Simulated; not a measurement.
Rows from a G0W0 calculation on GaS/GaS/GaS (GaSe type multilayer) (G0W0 on PBE, plane waves, PAW; PAW set soft_1; 6×6×1 mesh, 942 empty bands, screening to 70 eV, PAW set soft_1 files), in eV. Spin-orbit coupling is left out.

```
row                       k  band   start       Σx  Σc at the solution      Vxc
  A                       Γ    c1  -3.830  -10.400              -3.523  -14.615
  B  (0.000, -0.500, 0.000)    c1  -3.928   -8.171              -3.344  -11.870
  C                       Γ    v1  -5.805  -17.059               1.472  -15.105
  D  (0.000, -0.500, 0.000)    v1  -7.298  -16.178               1.757  -13.758
  E                       Γ    c2  -3.571  -10.464              -3.527  -14.749
  F  (0.000, -0.500, 0.000)    c2  -3.801   -8.666              -3.433  -12.626
```

**Question.** Give the quasiparticle energies and the shift of each level.

The quasiparticle equation reads E = start + Σx + Σc(E) − Vxc.

| row | E (eV) | shift (eV) |
| --- | --- | --- |
| A | -3.138 | +0.692 |
| B | -3.573 | +0.354 |
| C | -6.287 | −0.482 |
| D | -7.961 | −0.663 |
| E | -2.813 | +0.758 |
| F | -3.275 | +0.527 |

The gap over the computed points goes from 1.88 eV to 2.71 eV.

Limits: not at the basis limit; coarse mesh for a sheet; no spin-orbit coupling.

Cost of the run (G0W0, PBE, GaS, 12 atoms, k-mesh 6×6×1, cutoff 420 eV, 942 empty bands, screening cutoff 70 eV, contour deformation): 96 s of wall time on 1 × NVIDIA H100 80GB HBM3 (shared by up to 6 runs) with 3 threads of AMD EPYC 7R13 (Zen 3), shared host.

[Paths, hosts, dates, memory and timing lines, banners, echoed tables and standing remarks are left out of the program output.]

[Logs are printed without paths, hosts, clocks, repeated set-up lines and the standing remarks that a program may print on its own settings, such as how far it seeks lower states.]

[Runs of the session that timed out or met a known fault of the program may be left out.]

[Cells called generated may have been cut or substituted from an entry of the Crystallography Open Database or the Materials Project.]

[Hosts, paths, dates, database ids (printed as entryN), source tags and the programs' standing remarks are cut or masked in the printed files.]
